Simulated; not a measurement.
# Simulated STM of W(110)-(rectangular two-atom cell)-Tl surface alloy

Aim: Tersoff-Hamann images and vacuum spectra of W(110)-(rectangular two-atom cell)-Tl surface alloy.

Calculated with an electronic-structure code; plane-wave DFT, r2SCAN, built-in PAW, in the first sound run; inputs show where later runs differ.

This is a report of a sequence of runs, with most program output left out.

## Step 1: Starting point

The cell holds 8 atoms: 7 W and 1 Tl. Cell: a = 4.469 Å, b = 3.160 Å, c = 24.003 Å, α = 90.0°, β = 90.0°, γ = 90.0°. Vacuum lies along c.

## Step 2: Relaxing the slab

The structure is relaxed first, because levels and dipoles at a surface follow the positions of the outer atoms.

Input file input.yaml:

```yaml
crystal:
  lattice:
    - [4.4689148571, 0.0, 0.0]
    - [0.0, 3.16, 0.0]
    - [0.0, 0.0, 24.0033722856]
  atoms:
    - { symbol: W, position: [0.0, 0.0, 0.354116909] }
    - { symbol: W, position: [0.5, 0.5, 0.354116909] }
    - { symbol: W, position: [0.0, 0.5, 0.4472062217] }
    - { symbol: W, position: [0.5, 0.0, 0.4472062217] }
    - { symbol: W, position: [0.0, 0.0, 0.5402955344] }
    - { symbol: W, position: [0.5, 0.5, 0.5402955344] }
    - { symbol: W, position: [0.0, 0.5, 0.6333848471] }
    - { symbol: Tl, position: [0.5, 0.0, 0.645883091] }
kpoints:
  mp_grid: { grid: [6, 9, 1] }
hamiltonian:
  xc: r2scan
scf:
  occupations: { method: fermi_dirac, width: 0.1 }
  convergence: { dr2_threshold: 1.0e-08 }
efield:
  axis: 3
  dipole_correction: true
  ramp_position: 0.97
  ramp_width: 0.06
relax:
  f_tol: 0.015
  max_steps: 90
  constraints: [{ sites: [0, 1, 2, 3] }]
output:
  write_potential: true
  write_density: true
  volumetric_format: npy
```

Command:

```sh
> dft run input.yaml --threads 4 --pin off --max-ram 6144MiB --backend cpu --events-out ev --progress --plain --runs-dir out
```

Run time: 2.5 min. Hardware: 4 threads of Arm Neoverse V2, shared host; peak memory 1.7 GiB; 9.6 min of CPU time.

Step by step:

```csv
step,energy less that of the first step (eV),largest force component (eV/Å)
1,0.0000,1.8230
2,-0.2839,1.4373
3,-0.3825,0.1386
4,-0.3849,0.0543
5,-0.3852,0.0169
6,-0.3852,0.0171
7,-0.3852,0.0006
```

Relaxation step 6 was tried and not accepted.

The run keeps the 4 symmetry operations that it works with, so distortions that break them were not tested.

The atoms that moved most (Å):

```csv
atom,dx,dy,dz,length
Tl8,0.000,0.000,0.371,0.371
W7,0.000,0.000,-0.167,0.167
W5,0.000,0.000,0.021,0.021
```

Numbers from this step:

```
energy at zero smearing        : -84233.2509 eV
work function, upper face      : 4.273 eV
work function, lower face      : 4.961 eV
dipole along the normal        : 0.05362 e·Å
step between the vacuum levels : -0.6871 eV
```

The relaxation took 7 steps and lowered the energy by 0.39 eV; the largest force on the free atoms ends at 6.0e-4 eV/Å.

The work function of the upper face is 4.27 eV.

## Step 3: Images and spectra

This step: plane-wave DFT, r2SCAN, built-in PAW; Tersoff-Hamann images.

In the Tersoff-Hamann model the current follows the density of the states between the Fermi level and the bias, at the tip's place. That density is a faint tail, so the mesh is dense, empty bands are added and converged tightly, and narrow windows give the spectrum.

Input file input.yaml:

```yaml
crystal:
  lattice:
    - [4.4689148571, 0.0, 0.0]
    - [0.0, 3.16, 0.0]
    - [0.0, 0.0, 24.0033722856]
  atoms:
    - { symbol: W, position: [0.0, 0.0, 0.354116909] }
    - { symbol: W, position: [0.5, 0.5, 0.354116909] }
    - { symbol: W, position: [0.0, 0.5, 0.4472062217] }
    - { symbol: W, position: [0.5, 0.0, 0.4472062217] }
    - { symbol: W, position: [0.0, 0.0, 0.541174157] }
    - { symbol: W, position: [0.5, 0.5, 0.540352799] }
    - { symbol: W, position: [0.0, 0.5, 0.6264420301] }
    - { symbol: Tl, position: [0.5, 0.0, 0.6613289764] }
kpoints:
  mp_grid: { grid: [14, 20, 1] }
hamiltonian:
  xc: r2scan
scf:
  occupations: { method: fermi_dirac, width: 0.05 }
  convergence: { dr2_threshold: 1.0e-09 }
  n_extra_bands: 18
efield:
  axis: 3
  dipole_correction: true
  ramp_position: 0.97
  ramp_width: 0.06
output:
  band_densities:
    - { e_range: [-0.05, 0] }
    - { e_range: [-0.4, 0] }
    - { e_range: [-1.2, 0] }
    - { e_range: [0, 0.05] }
    - { e_range: [0, 0.4] }
    - { e_range: [0, 1.2] }
    - { e_range: [-2.0, -1.8] }
    - { e_range: [-1.8, -1.6] }
    - { e_range: [-1.6, -1.4] }
    - { e_range: [-1.4, -1.2] }
    - { e_range: [-1.2, -1.0] }
    - { e_range: [-1.0, -0.8] }
    - { e_range: [-0.8, -0.6] }
    - { e_range: [-0.6, -0.4] }
    - { e_range: [-0.4, -0.2] }
    - { e_range: [-0.2, 0.0] }
    - { e_range: [0.0, 0.2] }
    - { e_range: [0.2, 0.4] }
    - { e_range: [0.4, 0.6] }
    - { e_range: [0.6, 0.8] }
    - { e_range: [0.8, 1.0] }
    - { e_range: [1.0, 1.2] }
    - { e_range: [1.2, 1.4] }
    - { e_range: [1.4, 1.6] }
    - { e_range: [1.6, 1.8] }
    - { e_range: [1.8, 2.0] }
  band_residual_tolerance: 0.0001
  dos: { projected: true, e_range: [-5, 4] }
  write_potential: true
  write_density: true
  volumetric_format: npy
```

Wall time 3.3 min (4 threads); peak memory 3.4 GiB.

Numbers from this step:

- energy at zero smearing: -84233.2317 eV
- work function, upper face: 4.267 eV
- work function, lower face: 5.009 eV
- dipole along the normal: 0.05789 e·Å
- decay constant at -0.05 V: 1.162 Å⁻¹
- decay constant at -0.4 V: 1.154 Å⁻¹
- decay constant at -1.2 V: 1.185 Å⁻¹
- decay constant at +0.05 V: 1.087 Å⁻¹
- decay constant at +0.4 V: 1.112 Å⁻¹
- decay constant at +1.2 V: 1.118 Å⁻¹
- step between the vacuum levels: -0.7418 eV

Tip height over the top atom over a1 and a2. Constant current at the density 2.918e-04 e/Å^3, sample bias +0.4 V.

Ten even steps from '0' (2.34 Å) to '9' (2.56 Å):
```
001245789998754210
011246789998764211
122346789998764322
233456789998765433
444556789998765544
555567789998776555
666667889998876666
777777888988877777
777777888888877777
888888888888888888
888888888888888888
888888888888888888
888888888888888888
888888888888888888
777777888888877777
777777888988877777
666667889998876666
555567789998776555
444556789998765544
233456789998765433
122346789998764322
011246789998764211
001245789998754210
001245789998754210
```
Columns: a1 from 0 to 0.944; rows upwards: a2 from 0 to 0.958.

Tip height over the top atom over a1 and a2. Constant current at the density 2.724e-04 e/Å^3, sample bias -0.4 V.

Values in Å, 12 rows by 16 columns, each cell a mean:
```
2.49 2.49 2.51 2.53 2.56 2.58 2.60 2.61 2.62 2.61 2.60 2.58 2.55 2.53 2.51 2.49
2.49 2.50 2.51 2.52 2.54 2.55 2.57 2.58 2.58 2.58 2.57 2.55 2.54 2.52 2.51 2.50
2.50 2.50 2.50 2.51 2.51 2.51 2.51 2.51 2.51 2.51 2.51 2.51 2.51 2.51 2.50 2.50
2.52 2.51 2.50 2.49 2.47 2.45 2.43 2.42 2.41 2.42 2.43 2.45 2.47 2.49 2.50 2.51
2.52 2.52 2.50 2.48 2.44 2.40 2.35 2.31 2.30 2.32 2.36 2.40 2.44 2.48 2.50 2.52
2.53 2.52 2.50 2.47 2.42 2.37 2.30 2.25 2.22 2.25 2.31 2.37 2.43 2.47 2.50 2.52
2.53 2.52 2.50 2.47 2.43 2.38 2.32 2.27 2.25 2.28 2.33 2.38 2.43 2.48 2.50 2.52
2.52 2.51 2.50 2.48 2.46 2.42 2.39 2.37 2.36 2.37 2.39 2.43 2.46 2.48 2.50 2.52
2.51 2.51 2.50 2.50 2.49 2.48 2.47 2.47 2.47 2.47 2.47 2.48 2.49 2.50 2.50 2.51
2.50 2.50 2.51 2.51 2.52 2.53 2.54 2.55 2.55 2.55 2.54 2.53 2.52 2.51 2.51 2.50
2.49 2.49 2.51 2.53 2.55 2.57 2.59 2.60 2.60 2.60 2.59 2.57 2.55 2.52 2.51 2.49
2.48 2.49 2.51 2.53 2.56 2.59 2.61 2.62 2.63 2.62 2.61 2.58 2.56 2.53 2.51 2.49
```
Columns: a1 from 0 to 0.944; rows upwards: a2 from 0 to 0.958.

Tip height over the top atom over a1 and a2. Constant current at the density 6.344e-04 e/Å^3, sample bias -1.2 V.

Ten even steps from '_' (2.31 Å) to '@' (2.62 Å):
```
++++****##%%@@@@@@@@@@@@@@%%##****++
++++++**##%%%%@@@@@@@@@@%%%%##**++++
++++++**##%%%%%%@@@@@@%%%%%%##**++++
==++++**####%%%%%%%%%%%%%%####**++++
==++++****##################****++++
==++++++**********************++++++
====++++++++++++++++++++++++++++++==
====++++++++====------====++++++++==
======++====----::::::----====++====
============--::......::--==========
==========--::..______..::--========
==========--::..______..::--========
==========--::..______..::--========
============--::......::--==========
======++====----::::::----====++====
====++++++++====------====++++++++==
====++++++++++++++++++++++++++++++==
==++++++**********************++++++
==++++****##################****++++
==++++**####%%%%%%%%%%%%%%####**++++
++++++**##%%%%%%@@@@@@%%%%%%##**++++
++++++**##%%%%@@@@@@@@@@%%%%##**++++
++++****##%%@@@@@@@@@@@@@@%%##****++
++++****##%%@@@@@@@@@@@@@@%%##****++
```
Columns: a1 from 0 to 0.944; rows upwards: a2 from 0 to 0.958.

Tip height over the top atom over a1 and a2. Constant current at the density 1.902e-05 e/Å^3, sample bias -1.2 V.

Values in Å, 12 rows by 16 columns, each cell a mean:
```
4.03 4.03 4.03 4.02 4.02 4.01 4.01 4.00 4.00 4.01 4.01 4.02 4.02 4.03 4.03 4.03
4.03 4.03 4.02 4.02 4.01 4.01 4.00 3.99 3.99 3.99 4.00 4.01 4.01 4.02 4.03 4.03
4.03 4.02 4.02 4.01 4.00 3.99 3.98 3.98 3.97 3.98 3.98 3.99 4.01 4.01 4.02 4.02
4.02 4.02 4.02 4.01 3.99 3.98 3.97 3.96 3.95 3.96 3.97 3.98 3.99 4.01 4.02 4.02
4.02 4.02 4.01 4.00 3.98 3.97 3.95 3.94 3.93 3.94 3.95 3.97 3.99 4.00 4.01 4.02
4.02 4.02 4.01 4.00 3.98 3.96 3.94 3.93 3.92 3.93 3.94 3.96 3.98 4.00 4.01 4.02
4.02 4.02 4.01 4.00 3.98 3.96 3.95 3.93 3.93 3.93 3.95 3.97 3.98 4.00 4.01 4.02
4.02 4.02 4.01 4.00 3.99 3.97 3.96 3.95 3.94 3.95 3.96 3.97 3.99 4.00 4.01 4.02
4.02 4.02 4.02 4.01 4.00 3.99 3.97 3.97 3.96 3.97 3.98 3.99 4.00 4.01 4.02 4.02
4.03 4.03 4.02 4.02 4.01 4.00 3.99 3.99 3.98 3.99 3.99 4.00 4.01 4.02 4.02 4.03
4.03 4.03 4.03 4.02 4.02 4.01 4.00 4.00 4.00 4.00 4.01 4.01 4.02 4.02 4.03 4.03
4.03 4.03 4.03 4.03 4.02 4.02 4.01 4.01 4.01 4.01 4.01 4.02 4.02 4.03 4.03 4.03
```
Columns: a1 from 0 to 0.944; rows upwards: a2 from 0 to 0.958.

Density over a1 and a2. Constant height 4 Å over the top atom, sample bias +1.2 V.

Values in units of 1e-5 e/Å³, 12 rows by 16 columns, each cell a mean:
```
3.9 3.9 3.9 3.8 3.8 3.8 3.7 3.7 3.7 3.7 3.7 3.8 3.8 3.8 3.9 3.9
4.0 4.0 4.0 3.9 3.9 3.8 3.8 3.7 3.7 3.8 3.8 3.8 3.9 3.9 4.0 4.0
4.1 4.1 4.1 4.0 3.9 3.9 3.8 3.8 3.8 3.8 3.8 3.9 3.9 4.0 4.1 4.1
4.3 4.3 4.2 4.1 4.0 4.0 3.9 3.8 3.8 3.9 3.9 4.0 4.0 4.1 4.2 4.3
4.4 4.4 4.3 4.2 4.1 4.0 3.9 3.9 3.9 3.9 3.9 4.0 4.1 4.2 4.3 4.4
4.4 4.4 4.4 4.3 4.2 4.1 4.0 3.9 3.9 3.9 4.0 4.1 4.2 4.3 4.4 4.4
4.4 4.4 4.3 4.2 4.1 4.0 4.0 3.9 3.9 3.9 4.0 4.0 4.2 4.3 4.3 4.4
4.3 4.3 4.3 4.2 4.1 4.0 3.9 3.9 3.9 3.9 3.9 4.0 4.1 4.2 4.3 4.3
4.2 4.2 4.1 4.1 4.0 3.9 3.9 3.8 3.8 3.8 3.9 3.9 4.0 4.1 4.1 4.2
4.1 4.1 4.0 4.0 3.9 3.8 3.8 3.8 3.8 3.8 3.8 3.8 3.9 4.0 4.0 4.1
4.0 3.9 3.9 3.9 3.8 3.8 3.7 3.7 3.7 3.7 3.8 3.8 3.8 3.9 3.9 3.9
3.9 3.9 3.9 3.8 3.8 3.7 3.7 3.7 3.7 3.7 3.7 3.8 3.8 3.8 3.9 3.9
```
Columns: a1 from 0 to 0.944; rows upwards: a2 from 0 to 0.958.

Table of local density of states 4 A over the top atom by energy, zero at the Fermi level; values in e/(Å³ eV):

```csv
energy (eV),mean over the cell,over Tl (atom 8),over W (atom 7)
-1.90,8.4e-6,1.1e-5,6.5e-6
-1.70,1.4e-5,1.6e-5,1.3e-5
-1.50,1.1e-5,1.4e-5,8.4e-6
-1.30,1.8e-5,2.3e-5,1.3e-5
-1.10,1.2e-5,1.5e-5,9.7e-6
-0.90,7.4e-6,8.7e-6,6.5e-6
-0.70,1.8e-5,1.5e-5,2.0e-5
-0.50,1.3e-5,1.3e-5,1.3e-5
-0.30,2.2e-5,2.0e-5,2.6e-5
-0.10,2.3e-5,2.5e-5,2.4e-5
-0.03,2.0e-5,2.0e-5,2.1e-5
0.03,2.3e-5,2.4e-5,2.4e-5
0.10,2.8e-5,3.0e-5,2.9e-5
0.30,3.0e-5,3.0e-5,3.0e-5
0.50,3.5e-5,3.6e-5,3.7e-5
0.70,3.8e-5,3.5e-5,4.2e-5
0.90,2.1e-5,1.8e-5,2.6e-5
1.10,4.6e-5,3.6e-5,5.8e-5
1.30,2.8e-5,2.1e-5,3.7e-5
1.50,3.9e-5,3.2e-5,4.8e-5
1.70,4.7e-5,5.3e-5,4.7e-5
1.90,4.2e-5,6.1e-5,3.2e-5
```

States from 0 to 0.05 eV. The planar mean of the window's density by height over the top atom:

```csv
height over the top atom (Å),planar mean of the window's density (e/Å³)
1.50,1.9e-4
1.75,1.2e-4
2.00,7.3e-5
2.25,4.5e-5
2.50,2.7e-5
2.75,1.6e-5
3.00,9.8e-6
3.25,5.8e-6
3.50,3.4e-6
3.75,2.0e-6
4.00,1.2e-6
4.25,6.7e-7
4.50,3.9e-7
4.75,2.2e-7
5.00,1.3e-7
5.25,7.3e-8
5.50,4.2e-8
5.75,2.4e-8
6.00,1.4e-8
6.25,7.9e-9
6.50,4.5e-9
6.75,2.6e-9
```

Projected DOS per atom over height of the atomic layer and energy from the Fermi level. Layers: W2 W2 W2 W Tl from below.

Ten even steps from '_' (0.17 states/eV) to '@' (1.87 states/eV), each cell a mean:
```
++****--..
++####--..
******==::
##++++==::
++**====__
======**..
--::..==__
++::::==__
--....==__
--..--%%__
==::--==..
==....==::
**::::++..
@@====@@::
**==++**::
**++####::
**++**++..
**@@##++__
::::----__
..::--::__
======..__
::++--____
```
Columns: height of the atomic layer (Å) from 8.5 to 15.9 (not evenly spaced); rows upwards: energy from the Fermi level (eV) from -4.97 to 3.92.

Band density in the ca plane at fractional y = 0.000, with atoms of W and Tl within 0.2 Å of it.

Values in units of 1e-3 Å⁻³, 7 rows by 16 columns, each cell a mean:
```
4.1 6.0 1.7 1.1 1.6 3.4 1.7 1.3 0.7 0.3 0.1 0.0 0.0 0.0 0.0 0.0
2.3 1.6 0.5 0.9 0.7 2.0 1.3 0.5 0.8 0.6 0.1 0.0 0.0 0.0 0.0 0.0
1.4 1.1 0.9 1.6 0.7 2.4 2.4 0.3 0.8 0.8 0.2 0.0 0.0 0.0 0.0 0.0
1.0 1.0 1.3 1.8 0.9 2.4 3.0 0.3 1.1 0.8 0.2 0.0 0.0 0.0 0.0 0.0
1.7 1.2 0.7 1.2 0.6 2.3 2.1 0.3 0.7 0.7 0.2 0.0 0.0 0.0 0.0 0.0
2.6 2.5 0.7 0.9 0.8 2.1 1.1 0.7 0.8 0.5 0.1 0.0 0.0 0.0 0.0 0.0
5.1 6.7 2.3 1.2 2.0 3.9 2.3 1.6 0.7 0.3 0.1 0.0 0.0 0.0 0.0 0.0
```
Columns run along c (16.0 Å, from fractional 0.31 to 0.98 of the cell), rows up along a (4.5 Å). Atoms in or near the plane, at fractional coordinates: W at (0.35, 0.00), W at (0.45, 0.50), W at (0.54, 0.00), Tl at (0.66, 0.50).

Band density in the ca plane at fractional y = 0.000, with atoms of W and Tl within 0.2 Å of it.

Values in Å⁻³, 7 rows by 16 columns, each cell a mean:
```
0.032 0.052 0.012 0.007 0.010 0.029 0.015 0.013 0.007 0.004 0.001 0.000 0.000 0.000 0.000 0.000
0.024 0.016 0.006 0.012 0.005 0.016 0.013 0.007 0.009 0.006 0.001 0.000 0.000 0.000 0.000 0.000
0.018 0.013 0.011 0.024 0.009 0.013 0.016 0.003 0.009 0.008 0.002 0.000 0.000 0.000 0.000 0.000
0.016 0.012 0.019 0.027 0.016 0.014 0.018 0.003 0.011 0.008 0.002 0.000 0.000 0.000 0.000 0.000
0.020 0.014 0.009 0.021 0.007 0.013 0.015 0.004 0.008 0.008 0.002 0.000 0.000 0.000 0.000 0.000
0.025 0.023 0.006 0.009 0.006 0.020 0.013 0.008 0.009 0.005 0.001 0.000 0.000 0.000 0.000 0.000
0.038 0.057 0.017 0.007 0.012 0.030 0.019 0.015 0.007 0.003 0.001 0.000 0.000 0.000 0.000 0.000
```
Columns run along c (16.0 Å, from fractional 0.31 to 0.98 of the cell), rows up along a (4.5 Å). Atoms in or near the plane, at fractional coordinates: W at (0.35, 0.00), W at (0.45, 0.50), W at (0.54, 0.00), Tl at (0.66, 0.50).

(Continued in part 2 of 2.)

[Logs are printed without paths, hosts, clocks, repeated set-up lines and the standing remarks that a program may print on its own settings, such as how far it seeks lower states.]

[Hosts, paths, dates, database ids (printed as entryN), source tags and the programs' standing remarks are cut or masked in the printed files.]
